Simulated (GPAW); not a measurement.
## Settings that the conductance of disilanedithiol between two Au chains needs

Aim: the cheapest settings that leave the conductance of disilanedithiol between two Au chains unchanged.

Main program and level: GPAW 26.7.0; GPAW LCAO, PAW setups; Landauer transmission from Green's functions with principal layers (ASE), zero bias.

## Step 1: Starting point

The cell holds 18 atoms: 10 Au, 2 S, 4 H and 2 Si. Cell: a = 12.450 Å, b = 10.643 Å, c = 32.555 Å, α = 90.0°, β = 90.0°, γ = 90.0°. Regions: left lead, 5 atoms (5 Au); channel, 8 atoms (2 S, 4 H and 2 Si); right lead, 5 atoms (5 Au). Vacuum lies along a and b. The structure is stacked along c, and the current runs across the ab planes.

## Step 2: The reference run

All settings start at ordinary values; they are then varied in turn, with meshes following the cell where its length changes.

The input, run.py:

```python
import json
import numpy as np
from ase import Atoms
from ase.transport.calculators import TransportCalculator
from gpaw import GPAW, FermiDirac
from gpaw.lcao.tools import get_lcao_hamiltonian
from scipy.linalg import eigh

# The junction with lead layers at both ends, along the third cell vector
device = Atoms(
    ['Au', 'Au', 'Au', 'Au', 'Au', 'S', 'H', 'Si', 'H', 'H', 'Si', 'H', 'S', 'Au', 'Au', 'Au', 'Au', 'Au'],
    positions=[
        [6.22500, 5.32159, 1.30000],
        [6.22500, 5.32159, 3.90000],
        [6.22500, 5.32159, 6.50000],
        [6.22500, 5.32159, 9.10000],
        [6.22500, 5.32159, 11.70000],
        [7.44306, 5.47448, 13.70386],
        [5.94800, 7.39318, 15.38132],
        [6.58243, 6.06345, 15.58220],
        [5.50429, 5.08760, 15.89606],
        [9.20001, 7.13450, 17.00112],
        [8.14996, 6.11723, 17.27384],
        [8.80097, 4.78962, 17.43468],
        [7.24373, 6.59847, 19.16538],
        [6.22500, 5.32159, 20.85484],
        [6.22500, 5.32159, 23.45484],
        [6.22500, 5.32159, 26.05484],
        [6.22500, 5.32159, 28.65484],
        [6.22500, 5.32159, 31.25484]],
    cell=[[12.45001, 0.0, 0.0], [0.0, 10.64318, 0.0], [0.0, 0.0, 32.55484]],
    pbc=True)

# One principal layer of the lead: the first 3 atoms of the device
lead = Atoms(
    ['Au', 'Au', 'Au'],
    positions=[
        [6.22500, 5.32159, 1.30000],
        [6.22500, 5.32159, 3.90000],
        [6.22500, 5.32159, 6.50000]],
    cell=[[12.45001, 0.0, 0.0], [0.0, 10.64318, 0.0], [0.0, 0.0, 7.8]],
    pbc=True)

settings = dict(mode='lcao', basis='dzp', xc='LDA', h=0.2,
                occupations=FermiDirac(0.1), maxiter=250,
                mixer=dict(beta=0.1, nmaxold=8, weight=100.0),
                convergence=dict(density=0.0001))
energies = np.arange(-2, 2 + 1e-9, 0.05)
eta = 0.0001
n1, n2 = 1, 1
# k and -k transmit alike, so half of the mesh across the current serves
mesh = [(i, j) for i in range(n1) for j in range(n2) if (i, j) <= (-i % n1, -j % n2)]
weights = np.array([1 if (i, j) == (-i % n1, -j % n2) else 2 for i, j in mesh]) / (n1 * n2)

# [... helper functions left out ...]
fermi_lead = ground_state(lead, (1, 1, 15), 'lead.txt')
fermi_device = ground_state(device, (1, 1, 3), 'device.txt')
# [... loop over the mesh left out, but for ...]
        # Shift the lead onto the potential of the device's first layer
        shift = ((H[:, 0, 0] - H0[:, 0, 0]) / S0[0, 0]).real.mean()
# [...]
kT = 8.617333e-5 * 200
bias = [0.1, 0.2, 0.5, 1.0, 1.5, 2.0]
# [... integrals and printing left out ...]
```

On the command line:

```bash
OMP_NUM_THREADS=1 OPENBLAS_NUM_THREADS=2 python run.py
```

Log:

```text
basis functions: device 222, principal layer 45
Fermi level: lead -5.4497 eV, device -5.2374 eV; lead shifted by -0.0173 eV
largest coupling past the next layer 2.28e-07 eV, largest misfit of the first layer 0.067 eV
  E-E_F (eV)   T (one spin)  channels
    -2.000    2.0108e-01    3.0000
    -1.950    1.2791e-01    3.0000
    -1.900    7.5815e-02    3.0000
    -1.850    4.2600e-02    3.0000
    -1.800    1.7920e-02    3.0000
    -1.750    5.1608e-03    3.0000
    -1.700    6.7487e-01    3.0000
    -1.650    3.7161e-01    3.0000
    -1.600    3.9432e-01    3.0000
    -1.550    1.8804e-01    3.0000
    -1.500    8.1732e-02    3.0000
    -1.450    6.4324e-02    3.0000
    -1.400    5.5194e-02    3.0000
    -1.350    4.8452e-02    3.0000
    -1.300    4.2342e-02    3.0000
    -1.250    3.6597e-02    5.0000
[...]
1.650    2.2732e-02    1.0000
     1.700    2.2692e-02    1.0000
     1.750    2.2707e-02    1.0000
     1.800    2.2774e-02    1.0000
     1.850    2.2893e-02    1.0000
     1.900    2.3065e-02    1.0000
     1.950    2.3290e-02    1.0000
     2.000    2.3570e-02    1.0000
conductance at 200 K: 0.29376 G0 a cell; thermopower 27.92 uV/K
current from the zero-bias T(E) at 0.1 V: 2.3705 uA
current from the zero-bias T(E) at 0.2 V: 5.5722 uA
current from the zero-bias T(E) at 0.5 V: 18.179 uA
current from the zero-bias T(E) at 1.0 V: 32.59 uA
current from the zero-bias T(E) at 1.5 V: 39.774 uA
current from the zero-bias T(E) at 2.0 V: 50.868 uA
```

The job ended after 1.8 min (2 threads of Arm Neoverse N1, shared host; peak memory 1.5 GiB).

Numbers from this step:

```
conductance                                             : 0.2938 G₀
largest coupling past the next principal layer          : 2.28e-7 eV
largest misfit of the first principal layer             : 0.06652 eV
shift that aligns the lead                              : -0.01734 eV
basis functions of the junction                         : 222
basis functions of a principal layer                    : 45
transmission at the Fermi level (one spin)              : 0.2906
open channels of the lead at the Fermi level (one spin) : 1
```

One spin. Transmission, zone mean against energy, zero at the Fermi level:

```
energy (eV)  transmission, zone mean
      -2.00                    0.201
      -1.90                   0.0758
      -1.80                   0.0179
      -1.70                    0.675
      -1.55                    0.188
      -1.45                   0.0643
      -1.35                   0.0485
      -1.25                   0.0366
      -1.15                    0.127
      -1.05                    0.460
      -0.90                    0.629
      -0.80                    0.453
      -0.70                    0.316
      -0.60                    0.294
      -0.50                    0.376
      -0.40                    0.595
      -0.25                    0.947
      -0.20                     1.00
      -0.15                    0.941
      -0.05                    0.330
       0.00                    0.291
       0.05                    0.232
       0.15                    0.152
       0.25                    0.108
       0.40                   0.0714
       0.50                   0.0576
       0.60                   0.0481
       0.70                   0.0412
       0.80                   0.0363
       0.90                   0.0326
       1.05                   0.0286
       1.15                   0.0267
       1.25                   0.0253
       1.35                   0.0242
       1.45                   0.0235
       1.55                   0.0230
       1.70                   0.0227
       1.80                   0.0228
       1.90                   0.0231
       2.00                   0.0236
```

Crossings of the lead's bands, unfolded to its shortest repeat. Open channels, zone mean against energy, zero at the Fermi level:

```
energy (eV)  open channels, zone mean
      -2.00                         3
      -1.85                         3
      -1.70                         3
      -1.60                         3
      -1.45                         3
      -1.30                         3
      -1.15                         6
      -1.05                         6
      -0.90                         6
      -0.75                         4
      -0.60                         4
      -0.50                         4
      -0.35                         4
      -0.20                         3
      -0.05                         1
       0.00                         1
       0.05                         1
       0.20                         1
       0.35                         1
       0.50                         1
       0.60                         1
       0.75                         1
       0.90                         1
       1.05                         1
       1.15                         1
       1.30                         1
       1.45                         1
       1.60                         1
       1.70                         1
       1.85                         1
       2.00                         1
```

Not self-consistent under bias; the bias window is split evenly. Current through one cell, from the zero-bias transmission against bias:

```
bias (V)  current through one cell, from the zero-bias transmission (μA)
   0.100                                                            2.37
   0.200                                                            5.57
   0.500                                                            18.2
   1.000                                                            32.6
   1.500                                                            39.8
   2.000                                                            50.9
```

Couplings past the next layer reach 2.3e-7 eV, small enough to drop; the matrix elements of the cell's first layer differ from the bulk lead's by up to 0.067 eV. That layer keeps its own values in the calculation, and only beyond it is the lead taken as perfect. The Fermi levels of lead and junction count from different zeros of potential, one for each periodic cell; with both set to zero, the small remaining shift is what aligns them. Without spin-orbit coupling, which is large for these atoms, channel counts and T are those of the scalar-relativistic bands. By hand: G = 0.2938 × 77.48 μS = 22.8 μS, a resistance of 43.9 kΩ; at 0.1 V a linear junction would pass 2.28 μA, and the integral over the bias window gives 2.37 μA.

## Step 3: Grid spacing: h = 0.3

The real-space grid carries density and potential; a coarse one breaks translation symmetry along the lead and scatters electrons that should pass.

Edit run.py of step 2 so:

```diff
@@ -43,3 +43,3 @@
 
-settings = dict(mode='lcao', basis='dzp', xc='LDA', h=0.2,
+settings = dict(mode='lcao', basis='dzp', xc='LDA', h=0.3,
                 occupations=FermiDirac(0.1), maxiter=250,
```

Log:

```text
basis functions: device 222, principal layer 45
Fermi level: lead -5.4512 eV, device -5.2377 eV; lead shifted by -0.0171 eV
largest coupling past the next layer 2.28e-07 eV, largest misfit of the first layer 0.067 eV
  E-E_F (eV)   T (one spin)  channels
    -2.000    2.0024e-01    3.0000
    -1.950    1.2700e-01    3.0000
    -1.900    7.5173e-02    3.0000
    -1.850    4.2186e-02    3.0000
    -1.800    1.7611e-02    3.0000
    -1.750    5.3236e-03    3.0000
    -1.700    7.1181e-01    3.0000
    -1.650    3.6407e-01    3.0000
    -1.600    3.9929e-01    3.0000
    -1.550    1.8063e-01    3.0000
    -1.500    8.0228e-02    3.0000
    -1.450    6.3426e-02    3.0000
    -1.400    5.4521e-02    3.0000
    -1.350    4.7884e-02    3.0000
    -1.300    4.1815e-02    3.0000
    -1.250    3.5963e-02    5.0000
[...]
1.650    2.2608e-02    1.0000
     1.700    2.2582e-02    1.0000
     1.750    2.2608e-02    1.0000
     1.800    2.2687e-02    1.0000
     1.850    2.2817e-02    1.0000
     1.900    2.3000e-02    1.0000
     1.950    2.3235e-02    1.0000
     2.000    2.3523e-02    1.0000
conductance at 200 K: 0.29422 G0 a cell; thermopower 27.69 uV/K
current from the zero-bias T(E) at 0.1 V: 2.3724 uA
current from the zero-bias T(E) at 0.2 V: 5.5649 uA
current from the zero-bias T(E) at 0.5 V: 18.156 uA
current from the zero-bias T(E) at 1.0 V: 32.61 uA
current from the zero-bias T(E) at 1.5 V: 39.801 uA
current from the zero-bias T(E) at 2.0 V: 50.878 uA
```

Run time: 48 s. Hardware: 2 threads; peak memory 0.56 GiB.

Numbers from this step:

| Quantity | Value |
| --- | --- |
| conductance | 0.2942 G₀ |
| largest misfit of the first principal layer | 0.06718 eV |
| shift that aligns the lead | -0.01715 eV |
| transmission at the Fermi level (one spin) | 0.2913 |

One spin. Transmission, zone mean against energy, zero at the Fermi level:

```
energy (eV)  transmission, zone mean
      -2.00                    0.200
      -1.90                   0.0752
      -1.80                   0.0176
      -1.70                    0.712
      -1.55                    0.181
      -1.45                   0.0634
      -1.35                   0.0479
      -1.25                   0.0360
      -1.15                    0.131
      -1.05                    0.462
      -0.90                    0.630
      -0.80                    0.448
      -0.70                    0.316
      -0.60                    0.294
      -0.50                    0.377
      -0.40                    0.598
      -0.25                    0.950
      -0.20                     1.00
      -0.15                    0.939
      -0.05                    0.330
       0.00                    0.291
       0.05                    0.233
       0.15                    0.153
       0.25                    0.108
       0.40                   0.0713
       0.50                   0.0573
       0.60                   0.0478
       0.70                   0.0410
       0.80                   0.0360
       0.90                   0.0323
       1.05                   0.0283
       1.15                   0.0264
       1.25                   0.0250
       1.35                   0.0240
       1.45                   0.0233
       1.55                   0.0228
       1.70                   0.0226
       1.80                   0.0227
       1.90                   0.0230
       2.00                   0.0235
```

Crossings of the lead's bands, unfolded to its shortest repeat. Table of open channels, zone mean by energy, zero at the Fermi level:

(Unchanged from step 2.)

Not self-consistent under bias; the bias window is split evenly. The current through one cell, from the zero-bias transmission by bias:

```
bias (V)  current through one cell, from the zero-bias transmission (μA)
   0.100                                                            2.37
   0.200                                                            5.56
   0.500                                                            18.2
   1.000                                                            32.6
   1.500                                                            39.8
   2.000                                                            50.9
```

The conductance equals that of the base run to 0.2 %.

## Step 4: Varying the grid spacing

Edit run.py of step 3 so:

```diff
@@ -43,3 +43,3 @@
 
-settings = dict(mode='lcao', basis='dzp', xc='LDA', h=0.3,
+settings = dict(mode='lcao', basis='dzp', xc='LDA', h=0.26,
                 occupations=FermiDirac(0.1), maxiter=250,
```

Log:

```text
basis functions: device 222, principal layer 45
Fermi level: lead -5.4507 eV, device -5.2376 eV; lead shifted by -0.0175 eV
largest coupling past the next layer 2.28e-07 eV, largest misfit of the first layer 0.067 eV
  E-E_F (eV)   T (one spin)  channels
    -2.000    2.0107e-01    3.0000
    -1.950    1.2794e-01    3.0000
    -1.900    7.5845e-02    3.0000
    -1.850    4.2623e-02    3.0000
    -1.800    1.7937e-02    3.0000
    -1.750    5.1245e-03    3.0000
    -1.700    6.7915e-01    3.0000
    -1.650    3.7030e-01    3.0000
    -1.600    3.9893e-01    3.0000
    -1.550    1.8380e-01    3.0000
    -1.500    8.1235e-02    3.0000
    -1.450    6.4096e-02    3.0000
    -1.400    5.5050e-02    3.0000
    -1.350    4.8345e-02    3.0000
    -1.300    4.2245e-02    3.0000
    -1.250    3.6440e-02    5.0000
[...]
1.650    2.2726e-02    1.0000
     1.700    2.2684e-02    1.0000
     1.750    2.2696e-02    1.0000
     1.800    2.2760e-02    1.0000
     1.850    2.2877e-02    1.0000
     1.900    2.3047e-02    1.0000
     1.950    2.3270e-02    1.0000
     2.000    2.3548e-02    1.0000
conductance at 200 K: 0.2935 G0 a cell; thermopower 27.9 uV/K
current from the zero-bias T(E) at 0.1 V: 2.3682 uA
current from the zero-bias T(E) at 0.2 V: 5.5658 uA
current from the zero-bias T(E) at 0.5 V: 18.168 uA
current from the zero-bias T(E) at 1.0 V: 32.635 uA
current from the zero-bias T(E) at 1.5 V: 39.818 uA
current from the zero-bias T(E) at 2.0 V: 50.922 uA
```

Wall time 58 s (2 threads); peak memory 0.78 GiB.

This step gave:

```
conductance                                 : 0.2935 G₀
largest misfit of the first principal layer : 0.06729 eV
shift that aligns the lead                  : -0.01752 eV
transmission at the Fermi level (one spin)  : 0.2903
```

One spin. Table of transmission, zone mean by energy, zero at the Fermi level:

energy (eV), transmission, zone mean and a bar:
```
   -2.000       0.20 ######
   -1.800       0.02 
   -1.700       0.68 ####################
   -1.600       0.40 ############
   -1.400       0.06 #
   -1.200       0.02 
   -1.000       0.56 #################
   -0.900       0.63 ###################
   -0.800       0.45 #############
   -0.600       0.29 ########
   -0.400       0.61 ##################
   -0.200       1.00 ##############################
    0.000       0.29 ########
    0.200       0.13 ###
    0.400       0.07 ##
    0.600       0.05 #
    0.800       0.04 #
    1.000       0.03 
    1.200       0.03 
    1.400       0.02 
    1.600       0.02 
    1.800       0.02 
    2.000       0.02
```

Crossings of the lead's bands, unfolded to its shortest repeat. Table of open channels, zone mean by energy, zero at the Fermi level:

energy (eV), open channels, zone mean and a bar from the least value:
```
    -2.00       3.00 ############
    -1.85       3.00 ############
    -1.70       3.00 ############
    -1.60       3.00 ############
    -1.45       3.00 ############
    -1.30       3.00 ############
    -1.15       6.00 ##############################
    -1.05       6.00 ##############################
    -0.90       6.00 ##############################
    -0.75       4.00 ##################
    -0.60       4.00 ##################
    -0.50       4.00 ##################
    -0.35       4.00 ##################
    -0.20       3.00 ############
    -0.05       1.00 
     0.00       1.00 
     0.05       1.00 
     0.20       1.00 
     0.35       1.00 
     0.50       1.00 
     0.60       1.00 
     0.75       1.00 
     0.90       1.00 
     1.05       1.00 
     1.15       1.00 
     1.30       1.00 
     1.45       1.00 
     1.60       1.00 
     1.70       1.00 
     1.85       1.00 
     2.00       1.00
```

Not self-consistent under bias; the bias window is split evenly. Current through one cell, from the zero-bias transmission against bias:

```
bias (V)  current through one cell, from the zero-bias transmission (μA)
   0.100                                                            2.37
   0.200                                                            5.57
   0.500                                                            18.2
   1.000                                                            32.6
   1.500                                                            39.8
   2.000                                                            50.9
```

The conductance equals that of the base run to 0.2 %.

## Step 5: Grid spacing: h = 0.22

Edit run.py of step 4 so:

```diff
@@ -43,3 +43,3 @@
 
-settings = dict(mode='lcao', basis='dzp', xc='LDA', h=0.26,
+settings = dict(mode='lcao', basis='dzp', xc='LDA', h=0.22,
                 occupations=FermiDirac(0.1), maxiter=250,
```

Log:

```text
basis functions: device 222, principal layer 45
Fermi level: lead -5.4500 eV, device -5.2376 eV; lead shifted by -0.0172 eV
largest coupling past the next layer 2.28e-07 eV, largest misfit of the first layer 0.066 eV
  E-E_F (eV)   T (one spin)  channels
    -2.000    2.0103e-01    3.0000
    -1.950    1.2787e-01    3.0000
    -1.900    7.5799e-02    3.0000
[...]
1.950    2.3304e-02    1.0000
     2.000    2.3586e-02    1.0000
conductance at 200 K: 0.29344 G0 a cell; thermopower 27.93 uV/K
current from the zero-bias T(E) at 0.1 V: 2.3679 uA
current from the zero-bias T(E) at 0.2 V: 5.5662 uA
current from the zero-bias T(E) at 0.5 V: 18.168 uA
current from the zero-bias T(E) at 1.0 V: 32.581 uA
current from the zero-bias T(E) at 1.5 V: 39.766 uA
current from the zero-bias T(E) at 2.0 V: 50.874 uA
```

It took 87 s on 2 threads; peak memory 1.2 GiB.

One spin. Table of transmission, zone mean by energy, zero at the Fermi level:

```
energy (eV)  transmission, zone mean
      -2.00                    0.201
      -1.85                   0.0426
      -1.70                    0.677
      -1.60                    0.396
      -1.45                   0.0643
      -1.30                   0.0423
      -1.15                    0.128
      -1.05                    0.460
      -0.90                    0.630
      -0.75                    0.370
      -0.60                    0.294
      -0.50                    0.376
      -0.35                    0.744
      -0.20                     1.00
      -0.05                    0.330
       0.00                    0.290
       0.05                    0.232
       0.20                    0.127
       0.35                   0.0807
       0.50                   0.0575
       0.60                   0.0480
       0.75                   0.0385
       0.90                   0.0325
       1.05                   0.0285
       1.15                   0.0267
       1.30                   0.0247
       1.45                   0.0234
       1.60                   0.0228
       1.70                   0.0227
       1.85                   0.0229
       2.00                   0.0236
```

The conductance equals that of the base run to 0.2 %.

(Part 1 of 4 ends here.)

[Logs are printed without paths, hosts, clocks, repeated set-up lines and the standing remarks that a program may print on its own settings, such as how far it seeks lower states.]

[Hosts, paths, dates, database ids (printed as entryN), source tags and the programs' standing remarks are cut or masked in the printed files.]
